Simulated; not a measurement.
Entries from a set of simulations; values are calculated unless marked as measured.

```
(ZnS)1(MgS)3 [0001] superlattice, started as wurtzite: from the cell to its phon
1.0
     3.99580    0.00000    0.00000
    -1.99790    3.46047    0.00000
     0.00000    0.00000   12.94855
Mg S Zn
3 4 1
Direct
  0.66667 0.33333 0.24471
  0.33333 0.66667 0.49903
  0.66667 0.33333 0.75313
  0.33333 0.66667 0.18286
  0.66667 0.33333 0.43547
  0.33333 0.66667 0.68963
  0.66667 0.33333 0.94461
  0.33333 0.66667 0.00057
# method: DFT PBE, scalar-relativistic, plane waves, PAW
# program: unnamed code
# settings of one run: cutoff 420 eV, 6×6×2 k-mesh, fixed occupations
# cost: 1 run, 21 min in all on 4 threads of Arm Neoverse V1, shared host (the runs of this entry)
# notes: The structure was built from a prototype and need not be the compound’s stable phase. The program’s warnings: field response mesh resolution. With the field response the log warns that the k mesh is coarse for the force constants too, so the frequencies may not be converged. The starting cell was built on a prototype and not taken from a measurement, so the phase need not exist. With the macroscopic field of the longitudinal modes the top of the zone-centre spectrum lies at 410 cm⁻¹, against 386 cm⁻¹ without it. Averaged over orientations, the strongest Raman line at 532 nm and 300 K is at 68 cm⁻¹, among the modes without the field; [rest of the remark cut]
# space group (within 0.01 Å): P3m1
# volume per atom: 22.4 Å³
# gap on the k-mesh: 2.65 eV
# highest optical mode at the zone centre (no LO-TO term): 386 cm⁻¹
# top of the zone-centre spectrum with the field: 410 cm⁻¹
# lowest optical zone-centre mode: 55.8 cm⁻¹
# mean high-frequency dielectric constant: 4.47
# mean static dielectric constant: 7.55
# largest Born charge (third of the trace): -2.04 e
# imaginary modes at Γ (the only wavevector solved): none
```

[Logs are printed without paths, hosts, clocks, repeated set-up lines and the standing remarks that a program may print on its own settings, such as how far it seeks lower states.]

[Hosts, paths, dates, database ids (printed as entryN), source tags and the programs' standing remarks are cut or masked in the printed files.]
